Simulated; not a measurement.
**How fast states decay through KSrCSe3F**

Aim: relax a made-up compound, KSrCSe3F, and see how good a tunnel barrier it would be. It is built by putting Se for O in the KSrCO3F structure of space group P-6m2, with the volume rescaled by atomic radii. The parent structure comes from the Materials Project.

Calculated with an electronic-structure code; PBE DFT, plane waves, PAW files, in the first sound run; inputs show where later runs differ.

The structure was built from a prototype and need not be the compound's stable phase.

## Step 1: Set-up

Symmetry: P-6m2, No. 187, hexagonal system. The conventional cell has a = 5.867 Å, b = 5.867 Å, c = 5.262 Å, α = 90.00°, β = 90.00°, γ = 120.00°. Nearest to K lie 6 Se at 3.27 Å and 3 F at 3.39 Å. Sr has 2 F at 2.63 Å and 6 Se at 2.94 Å and 3 C at 3.39 Å nearest. Nearest to C lie 3 Se at 1.44 Å and 3 Sr at 3.39 Å. Nearest to Se lie 1 C at 1.44 Å and 2 Se at 2.49 Å and 2 Sr at 2.94 Å and 2 K at 3.27 Å. Nearest to F lie 2 Sr at 2.63 Å and 3 K at 3.39 Å. It derives from KSrCO3F. Se for O in the KSrCO3F structure of space group P-6m2. Farther neighbours and most contacts between anions are not listed.

As a file:

```cif
data_structure
_symmetry_space_group_name_H-M 'P-6m2'
_symmetry_Int_Tables_number 187
_cell_length_a 5.8672
_cell_length_b 5.8672
_cell_length_c 5.2623
_cell_angle_alpha 90.000
_cell_angle_beta 90.000
_cell_angle_gamma 120.000
_cell_volume 156.88
loop_
_atom_site_label
_atom_site_type_symbol
_atom_site_symmetry_multiplicity
_atom_site_Wyckoff_symbol
_atom_site_fract_x
_atom_site_fract_y
_atom_site_fract_z
_atom_site_occupancy
K1 K 1 e 0.66667 0.33333 0.00000 1
Sr1 Sr 1 d 0.33333 0.66667 0.50000 1
C1 C 1 b 0.00000 0.00000 0.50000 1
Se1 Se 3 k 0.85839 0.71678 0.50000 1
F1 F 1 c 0.33333 0.66667 0.00000 1
```

## Step 2: Relaxing the new crystal

The substituted atoms don't fit the parent's cell, so cell and atoms relax together. A small smearing keeps the run stable in case the gap closes on the way.

input.yaml

```yaml
crystal:
  lattice:
    - [5.8671953556, 0.0, 0.0]
    - [-2.9335976778, 5.0811402269, 0.0]
    - [0.0, 0.0, 5.2623196476]
  atoms:
    - { symbol: K, position: [0.6666666667, 0.3333333333, 0.0] }
    - { symbol: Sr, position: [0.3333333333, 0.6666666667, 0.5] }
    - { symbol: C, position: [0.0, 0.0, 0.5] }
    - { symbol: Se, position: [0.8583906667, 0.7167813333, 0.5] }
    - { symbol: Se, position: [0.8583906667, 0.1416093333, 0.5] }
    - { symbol: Se, position: [0.2832186667, 0.1416093333, 0.5] }
    - { symbol: F, position: [0.3333333333, 0.6666666667, 0.0] }
kpoints:
  mp_grid: { grid: [4, 4, 4] }
scf:
  occupations: { method: gaussian, width: 0.03 }
hamiltonian:
  xc: pbe
output:
  forces: true
  stress: true
relax:
  f_tol: 0.02
  max_steps: 60
  cell: {}
```

The run is started by

```sh
$ dft run input.yaml --threads 2 --pin off --max-ram 4096MiB --backend cpu --events-out ev --progress --plain --runs-dir out
```

Numbers of over 12 decimals in the logs are rounded to 6 here.

Output:

```text
Engine: dft, x86_64-unknown-linux-gnu
Pseudopotentials: kind: paw
Pseudopotential: K, paw, valence charge 9, recommended cutoff 420 eV (normal), K.paw
Pseudopotential: Sr, paw, valence charge 10, recommended cutoff 420 eV (normal), Sr.paw
Pseudopotential: C, paw, valence charge 4, recommended cutoff 420 eV (normal), C.paw
Pseudopotential: Se, paw, valence charge 16, recommended cutoff 420 eV (normal), Se.paw
Pseudopotential: F, paw, valence charge 7, recommended cutoff 420 eV (normal), F.paw
Functional definition: PBE
  parameter kappa = 0.804
  parameter beta = 0.066725
  exchange = pbe_x(kappa = kappa, mu = beta*pi^2/3)
  correlation = pbe_c(beta = beta)
Crystal: 7 atoms, lattice volume = 156.880 Å³
Basis set: ecut = 420 eV, 3041 PW (Γ), exchange–correlation on 80×80×72 points (8 copies of the dense FFT grid, shifted against one another)
Bands: 47, of which v1, the nominal top of the filled ones, is band 39 counted from 1 (38 counted from 0)
Symmetry: 12 space group operations
Space group: P-6m2 (ITA 187), of the structure as read, at distance tolerance 5.4e-5 Å
k-points: 12 of 64 (time reversal used)
Non-local potential: K, projectors of the file, l = 0: 3, l = 1: 2, l = 2: 2
Non-local potential: Sr, projectors of the file, l = 0: 3, l = 1: 2, l = 2: 2
Non-local potential: C, projectors of the file, l = 0: 2, l = 1: 2, l = 2: 1
Non-local potential: Se, projectors of the file, l = 0: 2, l = 1: 2, l = 2: 3, l = 3: 1
Non-local potential: F, projectors of the file, l = 0: 2, l = 1: 2, l = 2: 1
PAW form: soft (Blöchl's): semilocal exchange-correlation on the pseudo side does not see the compensation charge
PAW one-centre angular grid: K, 110 points (default); XC on 64 Gauss nodes
PAW one-centre angular grid: Sr, 110 points (default); XC on 64 Gauss nodes
PAW one-centre angular grid: C, 110 points (default); XC on 64 Gauss nodes
PAW one-centre angular grid: Se, 590 points (default); XC on 64 Gauss nodes
PAW one-centre angular grid: F, 110 points (default); XC on 64 Gauss nodes
Initial density: superposition of atomic densities (neutral atoms: chi_scale 0, normalization atom), corrected by the library's trained network
Initial wavefunctions: pseudopotential atomic-orbital guess
Functional: x = pbe(κ = 0.804, μ = 0.219515), c = pbe(β = 0.066725)
SCF iter   1: F=—  HF=-22538.563700 eV  |F-HF|=—  |Δ(HF+E_count)|=         —  Δρ=1.24e-2  dr2=2.53e-1  ethr=1.77e-3  ⟨swp⟩=8.4  Hψ=2633  notcnv=0  defer=2
preconditioner: auto → LDOS  [insulator: Δε(μ)=0.293 eV  Ē_g=12.970 eV  σ=0.030 eV  W_gap=0.87  n_scr=28 (ndim 8)  ℏωp=18.8 eV  f_vac=0.178  D(μ)=2.56/eV (n_scr^D=8)  ε∞_Penn≈3.1  β→1.0]
SCF iter   2: F=—  HF=-22538.506130 eV  |F-HF|=—  |Δ(HF+E_count)|=   5.76e-2  Δρ=8.30e-3  dr2=8.16e-2  ethr=3.24e-4  ⟨swp⟩=2.8  Hψ=1018  notcnv=0  defer=26
SCF iter   3: F=—  HF=-22538.508487 eV  |F-HF|=—  |Δ(HF+E_count)|=   2.36e-3  Δρ=6.81e-3  dr2=4.48e-2  ethr=1.05e-4  ⟨swp⟩=3.2  Hψ=930  notcnv=0  defer=26
SCF iter   4: F=—  HF=-22538.501956 eV  |F-HF|=—  |Δ(HF+E_count)|=   6.53e-3  Δρ=2.61e-3  dr2=8.35e-3  ethr=5.75e-5  ⟨swp⟩=2.1  Hψ=993  notcnv=0  defer=28
SCF iter   5: F=—  HF=-22538.501428 eV  |F-HF|=—  |Δ(HF+E_count)|=   5.28e-4  Δρ=6.15e-4  dr2=8.31e-4  ethr=1.07e-5  ⟨swp⟩=2.1  Hψ=861  notcnv=0  defer=28
SCF iter   6: F=—  HF=-22538.501296 eV  |F-HF|=—  |Δ(HF+E_count)|=   1.32e-4  Δρ=1.92e-4  dr2=6.47e-5  ethr=1.07e-6  ⟨swp⟩=2.0  Hψ=827  notcnv=0  defer=28
SCF iter   7: F=—  HF=-22538.501456 eV  |F-HF|=—  |Δ(HF+E_count)|=   1.61e-4  Δρ=4.96e-5  dr2=7.99e-6  ethr=8.29e-8  ⟨swp⟩=2.7  Hψ=932  notcnv=0  defer=28
SCF iter   8: F=—  HF=-22538.501457 eV  |F-HF|=—  |Δ(HF+E_count)|=   1.33e-6  Δρ=1.71e-5  dr2=5.36e-7  ethr=1.02e-8  ⟨swp⟩=2.7  Hψ=994  notcnv=0  defer=28
SCF iter   9: F=-22538.501458 eV  HF=-22538.501458 eV  |F-HF|=4.64e-8  |Δ(HF+E_count)|=   1.13e-7  Δρ=4.17e-6  dr2=3.60e-8  ethr=1.28e-10  ⟨swp⟩=5.1  Hψ=2262  notcnv=0
SCF 1 converged in 9 iterations: F = -22538.501458 eV  dr2 = 3.60e-8
  greatest PAW one-centre occupation: 1.000 electrons in one spin orbital (limit 2), on the Se atom at site 5 (counted from 0), in its partial waves of l = 2
relax step   1: F+E_penalty+E_count = -22538.50145750 eV  Δ(F+E_penalty+E_count) = +0.000e0 eV  max|allowed force component| = 3.003e1 eV/Å  Δτ_max = 0.0000 Å  P = +51.311 GPa  Ω = 156.880 Å³  (9 SCF iters, dr2 threshold 1.00e-7 eV, accepted)
Crystal: 7 atoms, lattice volume = 172.046 Å³
Basis set: ecut = 420 eV, 3383 PW (Γ), exchange–correlation on 80×80×72 points (8 copies of the dense FFT grid, shifted against one another)
Initial density: handed on by an earlier stage of this run
Initial wavefunctions: those handed on with the density
SCF iter   1: F=—  HF=-22550.590605 eV  |F-HF|=—  |Δ(HF+E_count)|=         —  Δρ=3.86e-2  dr2=3.02e0  ethr=3.10e-3  ⟨swp⟩=7.7  Hψ=2635  notcnv=0
preconditioner: auto → Resta (q_TF=auto, 2.391 Å⁻¹)  ε∞=3.0  [insulator: Δε(μ)=0.158 eV  Ē_g=12.969 eV  σ=0.030 eV  W_gap=1.00  n_scr=44 (ndim 8)  ℏωp=18.3 eV  f_vac=0.201  D(μ)=0.00/eV (n_scr^D=0)  ε∞_Penn≈3.0]
SCF iter   2: F=—  HF=-22549.850392 eV  |F-HF|=—  |Δ(HF+E_count)|=   7.40e-1  Δρ=9.39e-3  dr2=1.90e-1  ethr=3.10e-3  ⟨swp⟩=3.2  Hψ=1050  notcnv=0  defer=25
preconditioner: auto → LDOS  [metal: Δε(μ)=0.016 eV  Ē_g=12.991 eV  σ=0.030 eV  W_gap=0.27  n_scr=44 (ndim 8)  ℏωp=18.3 eV  f_vac=0.200  D(μ)=3.05/eV (n_scr^D=20)  β→1.0]
SCF iter   3: F=—  HF=-22549.808030 eV  |F-HF|=—  |Δ(HF+E_count)|=   4.24e-2  Δρ=4.43e-3  dr2=2.79e-2  ethr=2.43e-4  ⟨swp⟩=3.7  Hψ=1079  notcnv=0  defer=25
SCF iter   4: F=—  HF=-22549.813968 eV  |F-HF|=—  |Δ(HF+E_count)|=   5.94e-3  Δρ=5.25e-3  dr2=3.56e-2  ethr=3.58e-5  ⟨swp⟩=3.0  Hψ=1021  notcnv=0  defer=25
SCF iter   5: F=—  HF=-22549.806277 eV  |F-HF|=—  |Δ(HF+E_count)|=   7.69e-3  Δρ=1.59e-3  dr2=3.36e-3  ethr=3.58e-5  ⟨swp⟩=2.0  Hψ=992  notcnv=0  defer=25
SCF iter   6: F=—  HF=-22549.805643 eV  |F-HF|=—  |Δ(HF+E_count)|=   6.35e-4  Δρ=2.82e-4  dr2=7.11e-5  ethr=4.31e-6  ⟨swp⟩=2.0  Hψ=810  notcnv=0  defer=25
SCF iter   7: F=—  HF=-22549.805900 eV  |F-HF|=—  |Δ(HF+E_count)|=   2.58e-4  Δρ=4.36e-5  dr2=1.95e-6  ethr=9.12e-8  ⟨swp⟩=2.0  Hψ=1009  notcnv=0  defer=25
SCF iter   8: F=-22549.805903 eV  HF=-22549.805903 eV  |F-HF|=1.48e-7  |Δ(HF+E_count)|=   2.39e-6  Δρ=1.54e-5  dr2=2.57e-7  ethr=8.97e-10  ⟨swp⟩=5.8  Hψ=2506  notcnv=0
SCF 2 converged in 8 iterations: F = -22549.805903 eV  dr2 = 2.57e-7
[...]
SCF 3 converged in 8 iterations: F = -22552.247862 eV  dr2 = 1.73e-7
relax step   3: F+E_penalty+E_count = -22552.24786247 eV  Δ(F+E_penalty+E_count) = -2.442e0 eV  max|allowed force component| = 4.175e0 eV/Å  Δτ_max = 0.0203 Å  P = +7.465 GPa  Ω = 186.001 Å³  energy of the carried Pulay correction = -2.162e-2 eV  (8 SCF iters, dr2 threshold 7.00e-7 eV, accepted)
[... from here on, the SCF cycles and remarks between the steps are left out ...]
relax step   4: F+E_penalty+E_count = -22553.06460064 eV  Δ(F+E_penalty+E_count) = -8.167e-1 eV  max|allowed force component| = 8.794e-1 eV/Å  Δτ_max = 0.0351 Å  P = +2.285 GPa  Ω = 189.356 Å³  energy of the carried Pulay correction = -2.388e-2 eV  (8 SCF iters, dr2 threshold 7.00e-7 eV, accepted)
relax step   5: F+E_penalty+E_count = -22553.14123008 eV  Δ(F+E_penalty+E_count) = -7.663e-2 eV  max|allowed force component| = 3.651e-1 eV/Å  Δτ_max = 0.0257 Å  P = -0.142 GPa  Ω = 196.595 Å³  energy of the carried Pulay correction = -2.861e-2 eV  (8 SCF iters, dr2 threshold 7.00e-7 eV, accepted)
relax step   6: F+E_penalty+E_count = -22553.15465462 eV  Δ(F+E_penalty+E_count) = -1.342e-2 eV  max|allowed force component| = 3.464e-2 eV/Å  Δτ_max = 0.0215 Å  P = -0.165 GPa  Ω = 194.774 Å³  energy of the carried Pulay correction = -2.744e-2 eV  (6 SCF iters, dr2 threshold 7.00e-7 eV, accepted)
relax step   7: F+E_penalty+E_count = -22553.15541631 eV  Δ(F+E_penalty+E_count) = -7.617e-4 eV  max|allowed force component| = 6.338e-3 eV/Å  Δτ_max = 0.0012 Å  P = -0.064 GPa  Ω = 194.353 Å³  energy of the carried Pulay correction = -2.717e-2 eV  (6 SCF iters, dr2 threshold 1.08e-7 eV, accepted)
relax step   8: F+E_penalty+E_count = -22553.15571570 eV  Δ(F+E_penalty+E_count) = -2.994e-4 eV  max|allowed force component| = 6.344e-4 eV/Å  Δτ_max = 0.0003 Å  P = +0.001 GPa  Ω = 194.026 Å³  energy of the carried Pulay correction = -2.696e-2 eV  (6 SCF iters, dr2 threshold 1.92e-8 eV, accepted)
relax step   9: F+E_penalty+E_count = -22553.35458082 eV  Δ(F+E_penalty+E_count) = -1.989e-1 eV  max|allowed force component| = 1.280e-2 eV/Å  Δτ_max = 0.0000 Å  P = +1.203 GPa  Ω = 194.026 Å³  stress off target by 1.66e0 GPa  SCF on the basis re-selected at this cell (its energy is not comparable with the rows above)  (9 SCF iters)
relax step  10: F+E_penalty+E_count = -22553.39637095 eV  Δ(F+E_penalty+E_count) = -4.179e-2 eV  max|allowed force component| = 6.360e-3 eV/Å  Δτ_max = 0.0231 Å  P = +0.440 GPa  Ω = 199.192 Å³  energy of the carried Pulay correction = -3.394e-3 eV  (7 SCF iters, dr2 threshold 7.00e-7 eV, accepted)
relax step  11: F+E_penalty+E_count = -22553.40156520 eV  Δ(F+E_penalty+E_count) = -5.194e-3 eV  max|allowed force component| = 2.780e-3 eV/Å  Δτ_max = 0.0128 Å  P = +0.061 GPa  Ω = 202.252 Å³  energy of the carried Pulay correction = -5.758e-3 eV  (7 SCF iters, dr2 threshold 7.00e-7 eV, accepted)
relax step  12: F+E_penalty+E_count = -22553.40129135 eV  Δ(F+E_penalty+E_count) = +2.739e-4 eV  max|allowed force component| = 2.448e-3 eV/Å  Δτ_max = 0.0015 Å  P = -0.003 GPa  Ω = 202.732 Å³  energy of the carried Pulay correction = -6.154e-3 eV  (6 SCF iters, dr2 threshold 1.61e-8 eV, accepted)
iter 1 solved again at ethr=2.46e-7 eV; its pass at ethr=3.10e-3 eV (dr2=1.92e-4 eV) is discarded
SCF iter   1: F=—  HF=-22553.387660 eV  |F-HF|=—  |Δ(HF+E_count)|=         —  Δρ=5.97e-4  dr2=4.03e-5  ethr=2.46e-7  ⟨swp⟩=3.8  Hψ=4172  notcnv=0
preconditioner: auto → Resta (q_TF=auto, 2.327 Å⁻¹)  ε∞=2.9  [insulator: Δε(μ)=0.540 eV  Ē_g=12.273 eV  σ=0.030 eV  W_gap=1.00  n_scr=44 (ndim 8)  ℏωp=16.9 eV  f_vac=0.201  D(μ)=0.00/eV (n_scr^D=0)  ε∞_Penn≈2.9]
SCF iter   2: F=—  HF=-22553.403021 eV  |F-HF|=—  |Δ(HF+E_count)|=   1.54e-2  Δρ=2.97e-4  dr2=1.37e-5  ethr=5.17e-8  ⟨swp⟩=2.3  Hψ=904  notcnv=0
SCF iter   3: F=—  HF=-22553.407465 eV  |F-HF|=—  |Δ(HF+E_count)|=   4.44e-3  Δρ=1.43e-4  dr2=1.81e-6  ethr=1.76e-8  ⟨swp⟩=2.0  Hψ=825  notcnv=0
SCF iter   4: F=—  HF=-22553.408937 eV  |F-HF|=—  |Δ(HF+E_count)|=   1.47e-3  Δρ=6.31e-6  dr2=3.65e-8  ethr=2.32e-9  ⟨swp⟩=2.0  Hψ=828  notcnv=0
SCF iter   5: F=—  HF=-22553.408938 eV  |F-HF|=—  |Δ(HF+E_count)|=   1.11e-6  Δρ=1.75e-6  dr2=9.69e-9  ethr=4.68e-11  ⟨swp⟩=2.0  Hψ=1032  notcnv=0
SCF iter   6: F=—  HF=-22553.408938 eV  |F-HF|=—  |Δ(HF+E_count)|=   3.04e-8  Δρ=8.37e-7  dr2=2.99e-9  ethr=1.24e-11  ⟨swp⟩=3.0  Hψ=1032  notcnv=0
SCF iter   7: F=—  HF=-22553.408938 eV  |F-HF|=—  |Δ(HF+E_count)|=   3.77e-9  Δρ=7.34e-7  dr2=1.55e-9  ethr=3.83e-12  ⟨swp⟩=2.0  Hψ=780  notcnv=0
SCF iter   8: F=-22553.408938 eV  HF=-22553.408938 eV  |F-HF|=2.18e-10  |Δ(HF+E_count)|=  2.58e-10  Δρ=1.48e-7  dr2=4.46e-11  ethr=1.00e-12  ⟨swp⟩=3.8  Hψ=2135  notcnv=0
SCF 13 converged in 8 iterations: F = -22553.408938 eV  dr2 = 4.46e-11
relax step  13: F+E_penalty+E_count = -22553.40893847 eV  Δ(F+E_penalty+E_count) = -7.647e-3 eV  max|allowed force component| = 2.346e-3 eV/Å  Δτ_max = 0.0000 Å  P = +0.016 GPa  Ω = 202.732 Å³  stress off target by 3.82e-2 GPa  SCF on the basis re-selected at this cell (its energy is not comparable with the rows above)  (8 SCF iters)
basis re-selected at this cell: Δ(F+E_penalty+E_count) = -7.647e-3 eV, ΔP = +0.019 GPa vs the last step (what re-selecting the basis moved, of the pressure what is left beyond the Pulay correction that the steps carried, after the strain that the cell walked since its last selection, with what the two solves' SCF thresholds leave and, on support functions, any second-order correction that the steps lacked; it is no m [...]
SCF converged after 8 iterations
Free energy (F): -22553.408938 eV
Harris-Foulkes:  -22553.408938 eV  (|F-HF|=2.18e-10)
Internal energy: -22553.408938 eV  (E = F + TS)
E sigma→0 (E₀):  -22553.408938 eV
Fermi energy:    4.658835 eV
--- Per-component energies (eV) ---
  E_band       = -1590.739073
  E_kinetic    = 1146.723097
  E_local      = -11156.958432  (includes V_loc(G=0)·N_el)
  E_nonlocal   = -1472.750482
  E_hartree    = 5079.039845
  E_xc         = -748.482336
  E_vxc        = -782.317029  (∫ρ·V_xc dr)
  E_paw        = -9508.919998  (= ΣΔE_a)
  E_vpaw       = 516.483560  (= ΣTr[D̂ρ^β])
  E_aug_tail   = 0.000339  (compensation charges beyond the density's cutoff)
  E_ewald      = -5892.060972
  E_smearing   = -0.000000  (= −TS)
  E_closure    = -0.000000  (closes the sum)
  Σ components = -22553.408938   (vs F -22553.408938, Δ=0.00e0)
--- Forces (eV/Å), atoms counted from 1 ---
  atom   1  K      0.00000000    -0.00000000     0.00000000
  atom   2  Sr     0.00000000     0.00000000     0.00000000
  atom   3  C     -0.00000000     0.00000000     0.00000000
  atom   4  Se     0.00000000     0.00234607     0.00000000
  atom   5  Se     0.00203175    -0.00117303     0.00000000
  atom   6  Se    -0.00203175    -0.00117303     0.00000000
  atom   7  F      0.00000000     0.00000000     0.00000000
  max |Σ_I F_I| component: 4.87e-17 eV/Å
--- Stress (GPa, compression-positive) ---
        0.038225       0.000000       0.000000
        0.000000       0.038225       0.000000
        0.000000       0.000000      -0.027508
  P = ⅓ Tr σ = 0.0163 GPa (0.163 kbar)
--- Relaxed structure (11 steps of the walk, 11 accepted, 2 SCFs on fresh bases) ---
  F+E_penalty+E_count = -22553.40893847 eV   max|allowed force component| = 2.346e-3 eV/Å   (the final SCF, on the basis selected at the relaxed cell)
  cell:  # Å, volume = 202.7320 Å³
    - [6.956304, 0, 0.0]
    - [-3.478152, 6.024336, 0.0]
    - [0.0, 0.0, 4.837651]
  atoms:
    - { symbol: K, position: [0.666667, 0.333333, 0.0] }
    - { symbol: Sr, position: [0.333333, 0.666667, 0.500000] }
    - { symbol: C, position: [-3.628180237352876e-17, -2.690940905309861e-17, 0.500000] }
    - { symbol: Se, position: [0.846010, 0.692021, 0.500000] }
    - { symbol: Se, position: [0.846010, 0.153990, 0.500000] }
    - { symbol: Se, position: [0.307979, 0.153990, 0.500000] }
    - { symbol: F, position: [0.333333, 0.666667, 0.0] }
```

The job ended after 35 s (2 threads of Intel Xeon 6975P-C (Granite Rapids), shared host; peak memory 0.55 GiB).

The steps of the relaxation:

| step | energy less that of the first step (eV) | largest force component (eV/Å) | pressure (GPa) | volume (Å³) |
| --- | --- | --- | --- | --- |
| 1 | 0.0000 | 30.0275 | 51.31 | 156.88 |
| 2 | -11.3044 | 9.5225 | 18.68 | 172.05 |
| 3 | -13.7464 | 4.1754 | 7.47 | 186.00 |
| 4 | -14.5631 | 0.8794 | 2.28 | 189.36 |
| 5 | -14.6398 | 0.3651 | -0.14 | 196.60 |
| 6 | -14.6532 | 0.0346 | -0.16 | 194.77 |
| 7 | -14.6540 | 0.0063 | -0.06 | 194.35 |
| 8 | -14.6543 | 0.0006 | 0.00 | 194.03 |
| 9* | -14.8531 | 0.0128 | 1.20 | 194.03 |
| 10 | -14.8949 | 0.0064 | 0.44 | 199.19 |
| 11 | -14.9001 | 0.0028 | 0.06 | 202.25 |
| 12 | -14.8998 | 0.0024 | 0.00 | 202.73 |
| 13* | -14.9075 | 0.0023 | 0.02 | 202.73 |

Relaxation steps marked * repeat the geometry before them on a plane-wave basis chosen anew for their cell, so energy and pressure can jump there.

The run keeps the 12 symmetry operations that it works with, so distortions that break them were not tested.

| cell as run | before | after | change |
| --- | --- | --- | --- |
| a (Å) | 5.867 | 6.956 | +18.6 % |
| b (Å) | 5.867 | 6.956 | +18.6 % |
| c (Å) | 5.262 | 4.838 | -8.1 % |
| volume (Å³/atom) | 22.41 | 28.96 | +29.2 % |

The atoms that moved most (Å, as changes of fractional coordinates times the final cell):

| atom | dx | dy | dz | length |
| --- | --- | --- | --- | --- |
| Se5 | -0.129 | 0.075 | 0.000 | 0.149 |
| Se4 | 0.000 | -0.149 | 0.000 | 0.149 |
| Se6 | 0.129 | 0.075 | 0.000 | 0.149 |

This step gave:

```
free energy  : -22553.4089 eV
Fermi energy : 4.659 eV
pressure     : 0.01631 GPa
```

The largest force component on a free atom ends at 0.0023 eV/Å.

(Continued in part 2 of 3.)

[Logs are printed without paths, hosts, clocks, repeated set-up lines and the standing remarks that a program may print on its own settings, such as how far it seeks lower states.]

[Hosts, paths, dates, database ids (printed as entryN), source tags and the programs' standing remarks are cut or masked in the printed files.]
